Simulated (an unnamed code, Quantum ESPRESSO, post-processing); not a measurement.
# Calculated records

Ballistic transmission: Ru chain with one atom pushed 1.0 Å aside at constant bond length. The cell holds 15 atoms: 15 Ru. Its edges and angles: a = 7.500 Å, b = 7.500 Å, c = 33.281 Å, α = 90.0°, β = 90.0°, γ = 90.0°. Regions: left lead, 7 atoms (7 Ru); channel, 1 atom (1 Ru); right lead, 7 atoms (7 Ru). Vacuum lies along a and b. The structure is stacked along c, and the current runs across the ab planes. The calculation used plane-wave DFT, PBE, GBRV ultrasoft pseudopotentials (and 3 further levels or steps) in Quantum ESPRESSO 7.5, the unnamed code and post-processing, with cutoff 34 Ry, smearing, Marzari-Vanderbilt smearing, smearing width 0.01 Ry, SCF threshold 1.00e-7 Ry, gbrv-pbe-1.5 potentials, 1×1×3 k-mesh, mpi ranks 4, pools 1, omp threads 1 in one of its runs. The conductance from T at the Fermi level, a cell (G₀ = 2e²/h) is 4.19 G₀. The lead channels per spin are 6.00 and the the same conductance by the unnamed code is 4.08 G₀. The junction conducts 4.19 G₀ a cell at the Fermi level (PBE, GBRV ultrasoft). At the Fermi level the junction passes 70 % of what the leads offer. The program's warnings: large negative density. pwcond's lead, cut out of the junction cell, has fewer channels than the unnamed code's near 0.6 and -1.4 eV, so its T is in doubt there. The geometry is as built, not relaxed, and the leads are short. The chain ran without spin polarisation; chains of d metals can be magnetic.

Wall times in the study that this comes from, which may hold more runs than are used here (PBE, Ru, 15 atoms), on shared hosts:

| program | run | k-mesh | cutoff | hardware | wall time |
| --- | --- | --- | --- | --- | --- |
| unnamed code | SCF and transmission | 1×1×4 | 420 eV | 4 threads of Arm Neoverse N1 | 12 min |

Each time is that of one step. Some steps read the files of earlier runs, which need not all be listed here.

[Hosts, paths, dates, database ids (printed as entryN), source tags and the programs' standing remarks are cut or masked in the printed files.]

[Maps of the electrostatic potential energy from the unnamed code leave out the sawtooth potential of an applied field or a dipole correction, so their vacuum need not be flat; planar profiles and work functions include it.]
